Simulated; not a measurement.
# Photoemission of amorphous P2O5, part 5 of 7

How wide do site differences make the core lines of amorphous P2O5?

DFT, PBEsol, plane-wave PAW, default files, scalar-relativistic.

So far. Step 5 (Dynamics at 300 K): Beyond half the shortest lattice vector, 4.3 Å, g(r) counts periodic images.

## (6) Relaxation

The quenched cell is relaxed to a local minimum.

Input file input.yaml:

```yaml
crystal:
  lattice:
    - [8.503513305, 0.0, 0.0]
    - [0.0, 8.503513305, 0.0]
    - [0.0, 0.0, 8.503513305]
  atoms:
    - { symbol: P, position: [0.3565724819, 0.2960541903, 0.3385188024] }
    - { symbol: P, position: [0.5099720442, 1.0519030686, 0.6758939231] }
    - { symbol: P, position: [0.6914833734, 0.3398303683, 0.6825314173] }
    - { symbol: P, position: [-0.0197118826, -0.0243998412, 1.0393423947] }
    - { symbol: P, position: [0.6603270909, 0.2325601236, 0.1663939278] }
    - { symbol: P, position: [0.0383519624, -0.0296191593, 0.3926899361] }
    - { symbol: P, position: [0.4235709306, 0.4614875977, 0.0550346952] }
    - { symbol: P, position: [0.8922034044, 0.5056422948, 0.4550391172] }
    - { symbol: P, position: [0.9957486065, 0.4293384675, 0.7841238095] }
    - { symbol: P, position: [0.31299036, 0.3414168876, 0.7903656526] }
    - { symbol: P, position: [0.6527878097, 0.9467068646, 0.9822250705] }
    - { symbol: P, position: [0.6553363998, 0.7305632341, 0.5804397878] }
    - { symbol: O, position: [0.3809235779, 0.147858602, 0.7728248955] }
    - { symbol: O, position: [0.7835041728, 0.6543709633, 0.4492660973] }
    - { symbol: O, position: [1.0421382266, 0.4849030776, 0.3472128525] }
    - { symbol: O, position: [0.6718312092, 0.1458352094, 0.6681087758] }
    - { symbol: O, position: [0.5650140136, 0.9311858421, 0.8159115622] }
    - { symbol: O, position: [0.6616885144, 0.8224049644, 0.1005708747] }
    - { symbol: O, position: [0.3631407429, 0.3259492757, 0.505839102] }
    - { symbol: O, position: [0.3221873509, 0.9664041517, 0.1803675712] }
    - { symbol: O, position: [0.1243959086, 0.2789763302, 0.7667593557] }
    - { symbol: O, position: [0.4599261448, 0.9668566054, 0.5344568062] }
    - { symbol: O, position: [0.1134475846, 0.2064728686, 0.1866043084] }
    - { symbol: O, position: [0.1235039523, 0.9322819663, -0.049715072] }
    - { symbol: O, position: [1.041887675, 0.5291497785, 0.9164315734] }
    - { symbol: O, position: [0.3775801566, 0.4594930775, 0.237709134] }
    - { symbol: O, position: [0.8172776593, 1.0060594199, 0.9480292518] }
    - { symbol: O, position: [0.9931550406, 0.5222825377, 0.6228653427] }
    - { symbol: O, position: [0.4215959784, 0.6188598697, -0.0131010553] }
    - { symbol: O, position: [-0.2306609774, 0.3648598284, 0.5112971302] }
    - { symbol: O, position: [0.8544868393, 0.3099862368, 0.7764145854] }
    - { symbol: O, position: [0.5961263914, 0.3966187274, 1.0856340359] }
    - { symbol: O, position: [0.6619296788, 0.6171218065, 0.7142954112] }
    - { symbol: O, position: [0.9788576818, 0.1200399504, 0.4574669781] }
    - { symbol: O, position: [-0.1234980351, 0.4549926447, 0.2714671958] }
    - { symbol: O, position: [0.2524936089, 0.0367498987, 0.2915968762] }
    - { symbol: O, position: [-0.0443830057, 0.9153853423, 0.2270238622] }
    - { symbol: O, position: [0.5090320797, 0.1886033929, 0.2935863836] }
    - { symbol: O, position: [-0.0040634439, 0.1793474971, 0.0796197387] }
    - { symbol: O, position: [0.0402636875, 0.8105132042, 0.4590387319] }
    - { symbol: O, position: [0.5824446591, 0.1085718382, 0.0305656938] }
    - { symbol: O, position: [0.320408478, 0.3254848927, -0.0062046351] }
kpoints:
  mp_grid: { grid: [2, 2, 2] }
scf:
  occupations: { method: fermi_dirac, width: 0.03 }
  n_extra_bands: 29
hamiltonian:
  xc: pbesol
  pseudopotentials: { kind: paw }
output:
  forces: true
relax:
  f_tol: 0.05
  max_steps: 60
```

Run with:

```console
$ dft run input.yaml --threads 8 --pin off --max-ram 40960MiB --backend cuda --events-out ev --progress --plain --runs-dir out
```

Numbers of over 12 decimals in the logs are rounded to 6 here.

The log of the run:

```text
[...]
Crystal: 42 atoms, lattice volume = 614.887 Å³
Basis set: ecut = 420 eV, 11981 PW (Γ), exchange–correlation on 120×120×120 points (8 copies of the dense FFT grid, shifted against one another)
Bands: 149, of which v1, the nominal top of the filled ones, is band 120 counted from 1 (119 counted from 0)
Symmetry: 1 space group operations
[...]
k-points: 8
[...]
SCF iter   1: F=—  HF=-25688.264990 eV  |F-HF|=—  |Δ(HF+E_count)|=         —  Δρ=2.06e-2  dr2=2.68e0  ethr=1.77e-3  ⟨swp⟩=8.0  Hψ=6386  notcnv=0  defer=143
[...]
SCF iter   2: F=—  HF=-25689.230001 eV  |F-HF|=—  |Δ(HF+E_count)|=   9.65e-1  Δρ=5.07e-2  dr2=2.03e1  ethr=1.12e-3  ⟨swp⟩=3.0  Hψ=2459  notcnv=0  defer=153  recentre
[...]
SCF iter  11: F=-25687.821361 eV  HF=-25687.821385 eV  |F-HF|=2.39e-5  |Δ(HF+E_count)|=   3.43e-6  Δρ=8.89e-5  dr2=3.93e-5  ethr=2.60e-8  ⟨swp⟩=4.0  Hψ=3955  notcnv=0
SCF 1 converged in 11 iterations: F = -25687.821361 eV  dr2 = 3.93e-5
[...]
relax step   1: F+E_penalty+E_count = -25687.82136089 eV  Δ(F+E_penalty+E_count) = +0.000e0 eV  max|allowed force component| = 5.021e0 eV/Å  Δτ_max = 0.0000 Å  (11 SCF iters, dr2 threshold 6.25e-5 eV, accepted)
[...]
SCF 2 converged in 11 iterations: F = -25689.736100 eV  dr2 = 3.05e-5
[...]
relax step   2: F+E_penalty+E_count = -25689.73610024 eV  Δ(F+E_penalty+E_count) = -1.915e0 eV  max|allowed force component| = 2.892e0 eV/Å  Δτ_max = 0.1948 Å  (11 SCF iters, dr2 threshold 1.00e-4 eV, accepted)
[...]
SCF 3 converged in 9 iterations: F = -25691.106114 eV  dr2 = 5.25e-5
[...]
relax step   3: F+E_penalty+E_count = -25691.10611372 eV  Δ(F+E_penalty+E_count) = -1.370e0 eV  max|allowed force component| = 1.014e0 eV/Å  Δτ_max = 0.1952 Å  (9 SCF iters, dr2 threshold 1.00e-4 eV, accepted)
[... from here on, the SCF cycles and remarks between the steps are left out ...]
relax step   4: F+E_penalty+E_count = -25691.55874997 eV  Δ(F+E_penalty+E_count) = -4.526e-1 eV  max|allowed force component| = 7.589e-1 eV/Å  Δτ_max = 0.1976 Å  (9 SCF iters, dr2 threshold 1.00e-4 eV, accepted)
relax step   6: F+E_penalty+E_count = -25692.16448779 eV  Δ(F+E_penalty+E_count) = -3.004e-1 eV  max|allowed force component| = 4.978e-1 eV/Å  Δτ_max = 0.1943 Å  (8 SCF iters, dr2 threshold 1.00e-4 eV, accepted)
relax step   8: F+E_penalty+E_count = -25692.92023058 eV  Δ(F+E_penalty+E_count) = -4.110e-1 eV  max|allowed force component| = 1.550e0 eV/Å  Δτ_max = 0.1960 Å  (14 SCF iters, dr2 threshold 1.00e-4 eV, accepted)
relax step  10: F+E_penalty+E_count = -25693.69889104 eV  Δ(F+E_penalty+E_count) = -3.763e-1 eV  max|allowed force component| = 8.068e-1 eV/Å  Δτ_max = 0.2000 Å  (12 SCF iters, dr2 threshold 1.00e-4 eV, accepted)
relax step  12: F+E_penalty+E_count = -25694.08630522 eV  Δ(F+E_penalty+E_count) = -1.173e-1 eV  max|allowed force component| = 2.133e0 eV/Å  Δτ_max = 0.1950 Å  (13 SCF iters, dr2 threshold 1.00e-4 eV, accepted)
relax step  14: F+E_penalty+E_count = -25694.43400543 eV  Δ(F+E_penalty+E_count) = -1.586e-1 eV  max|allowed force component| = 4.028e-1 eV/Å  Δτ_max = 0.2000 Å  (11 SCF iters, dr2 threshold 1.00e-4 eV, accepted)
relax step  16: F+E_penalty+E_count = -25694.60034094 eV  Δ(F+E_penalty+E_count) = -7.269e-2 eV  max|allowed force component| = 2.822e-1 eV/Å  Δτ_max = 0.1893 Å  (13 SCF iters, dr2 threshold 6.35e-6 eV, accepted)
relax step  18: F+E_penalty+E_count = -25694.68352139 eV  Δ(F+E_penalty+E_count) = -3.021e-2 eV  max|allowed force component| = 4.004e-1 eV/Å  Δτ_max = 0.1929 Å  (11 SCF iters, dr2 threshold 8.34e-5 eV, accepted)
relax step  20: F+E_penalty+E_count = -25694.74616646 eV  Δ(F+E_penalty+E_count) = -2.800e-2 eV  max|allowed force component| = 1.629e-1 eV/Å  Δτ_max = 0.0779 Å  (9 SCF iters, dr2 threshold 6.49e-5 eV, accepted)
relax step  22: F+E_penalty+E_count = -25694.77053902 eV  Δ(F+E_penalty+E_count) = -1.076e-2 eV  max|allowed force component| = 1.355e-1 eV/Å  Δτ_max = 0.0771 Å  (10 SCF iters, dr2 threshold 1.05e-5 eV, accepted)
relax step  24: F+E_penalty+E_count = -25694.78176464 eV  Δ(F+E_penalty+E_count) = -4.394e-3 eV  max|allowed force component| = 1.113e-1 eV/Å  Δτ_max = 0.0588 Å  (8 SCF iters, dr2 threshold 5.90e-6 eV, accepted)
relax step  26: F+E_penalty+E_count = -25694.78877843 eV  Δ(F+E_penalty+E_count) = -3.735e-3 eV  max|allowed force component| = 9.866e-2 eV/Å  Δτ_max = 0.0656 Å  (8 SCF iters, dr2 threshold 8.97e-6 eV, accepted)
relax step  27: F+E_penalty+E_count = -25694.79342071 eV  Δ(F+E_penalty+E_count) = -4.642e-3 eV  max|allowed force component| = 9.115e-2 eV/Å  Δτ_max = 0.1141 Å  (9 SCF iters, dr2 threshold 8.28e-6 eV, accepted)
relax step  28: F+E_penalty+E_count = -25694.79814967 eV  Δ(F+E_penalty+E_count) = -4.729e-3 eV  max|allowed force component| = 2.067e-1 eV/Å  Δτ_max = 0.1552 Å  (10 SCF iters, dr2 threshold 7.09e-6 eV, accepted)
relax step  29: F+E_penalty+E_count = -25694.80330273 eV  Δ(F+E_penalty+E_count) = -5.153e-3 eV  max|allowed force component| = 2.187e-1 eV/Å  Δτ_max = 0.0545 Å  (7 SCF iters, dr2 threshold 3.65e-5 eV, accepted)
relax step  30: F+E_penalty+E_count = -25694.81022166 eV  Δ(F+E_penalty+E_count) = -6.919e-3 eV  max|allowed force component| = 1.709e-1 eV/Å  Δτ_max = 0.1280 Å  (8 SCF iters, dr2 threshold 4.78e-5 eV, accepted)
relax step  31: F+E_penalty+E_count = -25694.81332443 eV  Δ(F+E_penalty+E_count) = -3.103e-3 eV  max|allowed force component| = 1.324e-1 eV/Å  Δτ_max = 0.0559 Å  (8 SCF iters, dr2 threshold 1.78e-5 eV, accepted)
relax step  32: F+E_penalty+E_count = -25694.81874273 eV  Δ(F+E_penalty+E_count) = -5.418e-3 eV  max|allowed force component| = 9.795e-2 eV/Å  Δτ_max = 0.0424 Å  (8 SCF iters, dr2 threshold 1.05e-5 eV, accepted)
relax step  33: F+E_penalty+E_count = -25694.82800187 eV  Δ(F+E_penalty+E_count) = -9.259e-3 eV  max|allowed force component| = 1.757e-1 eV/Å  Δτ_max = 0.1271 Å  (10 SCF iters, dr2 threshold 5.25e-6 eV, accepted)
relax step  34: F+E_penalty+E_count = -25694.84015648 eV  Δ(F+E_penalty+E_count) = -1.215e-2 eV  max|allowed force component| = 4.437e-1 eV/Å  Δτ_max = 0.1910 Å  (11 SCF iters, dr2 threshold 1.69e-5 eV, accepted)
relax step  35: F+E_penalty+E_count = -25694.87663550 eV  Δ(F+E_penalty+E_count) = -3.648e-2 eV  max|allowed force component| = 6.616e-1 eV/Å  Δτ_max = 0.1359 Å  (11 SCF iters, dr2 threshold 1.00e-4 eV, accepted)
relax step  36: F+E_penalty+E_count = -25694.98196093 eV  Δ(F+E_penalty+E_count) = -1.053e-1 eV  max|allowed force component| = 1.101e0 eV/Å  Δτ_max = 0.1944 Å  (11 SCF iters, dr2 threshold 1.00e-4 eV, accepted)
relax step  37: F+E_penalty+E_count = -25694.94543830 eV  Δ(F+E_penalty+E_count) = +3.652e-2 eV  max|allowed force component| = 1.566e0 eV/Å  Δτ_max = 0.1706 Å  (12 SCF iters, dr2 threshold 1.00e-4 eV, rejected (line search))
relax step  38: F+E_penalty+E_count = -25695.08456154 eV  Δ(F+E_penalty+E_count) = -1.026e-1 eV  max|allowed force component| = 5.905e-1 eV/Å  Δτ_max = 0.0835 Å  (16 SCF iters, accepted)
relax step  39: F+E_penalty+E_count = -25695.11752106 eV  Δ(F+E_penalty+E_count) = -3.296e-2 eV  max|allowed force component| = 4.633e-1 eV/Å  Δτ_max = 0.0971 Å  (16 SCF iters, dr2 threshold 1.00e-4 eV, accepted)
[...]
SCF iter  17: F=-25695.156021 eV  HF=-25695.156061 eV  |F-HF|=3.96e-5  |Δ(HF+E_count)|=   1.64e-6  Δρ=8.40e-5  dr2=5.17e-5  ethr=2.57e-8  ⟨swp⟩=4.0  Hψ=3719  notcnv=0
SCF 40 converged in 17 iterations: F = -25695.156021 eV  dr2 = 5.17e-5
relax step  40: F+E_penalty+E_count = -25695.15602092 eV  Δ(F+E_penalty+E_count) = -3.850e-2 eV  max|allowed force component| = 2.220e-1 eV/Å  Δτ_max = 0.1500 Å  (17 SCF iters, dr2 threshold 6.18e-5 eV, accepted)
[...]
SCF iter   1: F=—  HF=-25695.284763 eV  |F-HF|=—  |Δ(HF+E_count)|=         —  Δρ=1.96e-2  dr2=3.26e0  ethr=1.45e-3  ⟨swp⟩=1.0  Hψ=4205  notcnv=0  defer=183
[...]
SCF iter   2: F=—  HF=-25695.069527 eV  |F-HF|=—  |Δ(HF+E_count)|=   2.15e-1  Δρ=5.99e-3  dr2=1.70e-1  ethr=1.36e-3  ⟨swp⟩=2.0  Hψ=1128  notcnv=0  defer=183
[...]
SCF iter   4: F=—  HF=-25695.168837 eV  |F-HF|=—  |Δ(HF+E_count)|=   1.19e-2  Δρ=2.62e-3  dr2=3.93e-2  ethr=6.43e-5  ⟨swp⟩=2.1  Hψ=1690  notcnv=0  defer=183
[...]
SCF iter  18: F=—  HF=-25695.177452 eV  |F-HF|=—  |Δ(HF+E_count)|=   4.72e-7  Δρ=4.32e-5  dr2=1.55e-5  ethr=9.91e-9  ⟨swp⟩=2.5  Hψ=1062  notcnv=0  defer=187
[...]
SCF iter  20: F=-25695.177444 eV  HF=-25695.177450 eV  |F-HF|=6.40e-6
```

Elapsed: 32 s, on 1 × NVIDIA GB200 with 8 threads of Arm Neoverse V2, shared host; peak memory 1.2 GiB.

Relaxation path (22 of 28):

| step | energy less that of the first step (eV) | largest force component (eV/Å) |
| --- | --- | --- |
| 1 | 0.0000 | 5.0206 |
| 3 | -3.2848 | 1.0145 |
| 7 | -4.6879 | 0.6643 |
| 9 | -5.5012 | 1.4106 |
| 11 | -6.1477 | 0.9015 |
| 13 | -6.4540 | 1.5142 |
| 17 | -6.8319 | 0.3065 |
| 19 | -6.8968 | 0.3193 |
| 21 | -6.9384 | 0.2012 |
| 25 | -6.9637 | 0.1027 |
| 27 | -6.9721 | 0.0912 |
| 29 | -6.9819 | 0.2187 |
| 31 | -6.9920 | 0.1324 |
| 35 | -7.0553 | 0.6616 |
| 37 | -7.1241 | 1.5660 |
| 39 | -7.2962 | 0.4633 |
| 43 | -7.4016 | 0.3981 |
| 45 | -7.4555 | 0.4267 |
| 47 | -7.5267 | 0.3256 |
| 49 | -7.5757 | 0.2190 |
| 53 | -7.5927 | 0.0573 |
| 55 | -7.5943 | 0.0311 |

Relaxation step 37 was tried and not accepted.

The atoms that moved most (Å):

| atom | dx | dy | dz | length |
| --- | --- | --- | --- | --- |
| O22 | 0.864 | -0.829 | 1.076 | 1.610 |
| O36 | -0.047 | -1.531 | 0.474 | 1.604 |
| O39 | 1.306 | -0.553 | -0.360 | 1.463 |
| O19 | -1.242 | 0.006 | -0.683 | 1.417 |
| O26 | -1.137 | -0.120 | -0.751 | 1.368 |
| O40 | -0.174 | -1.098 | -0.712 | 1.320 |
| O18 | 0.189 | 0.973 | 0.846 | 1.303 |
| O41 | 0.752 | 0.940 | 0.434 | 1.280 |

Numbers from this step:

| Quantity | Value |
| --- | --- |
| free energy | -25695.4157 eV |
| energy at zero smearing | -25695.3864 eV |
| smearing term TS | 0.05848 eV |
| Fermi energy | 2.402 eV |

The relaxation ends 181 meV an atom lower, with a largest force component of 0.031 eV/Å.

(Continued in part 6 of 7.)

[Logs are printed without paths, hosts, clocks, repeated set-up lines and the standing remarks that a program may print on its own settings, such as how far it seeks lower states.]

[Hosts, paths, dates, database ids (printed as entryN), source tags and the programs' standing remarks are cut or masked in the printed files.]

[Maps of the electrostatic potential energy from the program leave out the sawtooth potential of an applied field or a dipole correction, so their vacuum need not be flat; work functions include it.]
